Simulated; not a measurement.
```
Lattice dynamics of TlH3 (model cell, started as ReO3 type)
1.0
     3.89569    0.00000    0.00000
     0.00000    3.89569    0.00000
     0.00000    0.00000    3.89569
Tl H
1 3
Direct
  0.00000 0.00000 0.00000
  0.50000 0.00000 0.00000
  0.00000 0.50000 0.00000
  0.00000 0.00000 0.50000
# method: DFT PBEsol, scalar-relativistic, plane waves, PAW
# program: unnamed code
# settings of one run: cutoff 420 eV, 12×12×12 k-mesh, 4×4×4 q-mesh, Methfessel-Paxton occupations, smearing width 0.2 eV
# cost: 5 runs, 4.5 min in all on 4 threads of Intel Xeon 6975P-C (Granite Rapids), shared host (the runs of this entry)
# notes: The structure was built from a prototype and need not be the compound’s stable phase. The program’s warnings: eigensolver not converged. With no gap, or one that is small against the smearing, the frequencies hang on the k mesh and the smearing, most of all near Kohn anomalies. Spin-orbit coupling is left out, which can matter for the heavy elements here. A phonon run warned that its eigensolver left some bands unconverged in a pass. The starting cell was built on a prototype and not taken from a measurement, so the phase need not exist. These are harmonic frequencies at zero temperature: [rest of the remark cut]
# space group after relaxation (within 0.01 Å): Pm-3m
# volume per atom: 14.8 Å³
# electronic character: no gap on this mesh
# highest optical mode at the zone centre (no LO-TO term): 1442 cm⁻¹
# lowest optical zone-centre mode: 430 cm⁻¹
# lowest mode on the q mesh (acoustic modes at Γ apart): 22.4 cm⁻¹
# highest frequency on the path or at a solved wavevector: 1442 cm⁻¹
# zero-point energy per atom: 102 meV
# heat capacity at 300 K: 15.3 J/(mol atoms K)
# vibrational entropy at 300 K: 18.2 J/(mol atoms K)
# Debye temperature (second moment): 1277 K
# imaginary modes on the 4×4×4 q mesh: none
```

[Logs are printed without paths, hosts, clocks, repeated set-up lines and the standing remarks that a program may print on its own settings, such as how far it seeks lower states.]

[Hosts, paths, dates, database ids (printed as entryN), source tags and the programs' standing remarks are cut or masked in the printed files.]
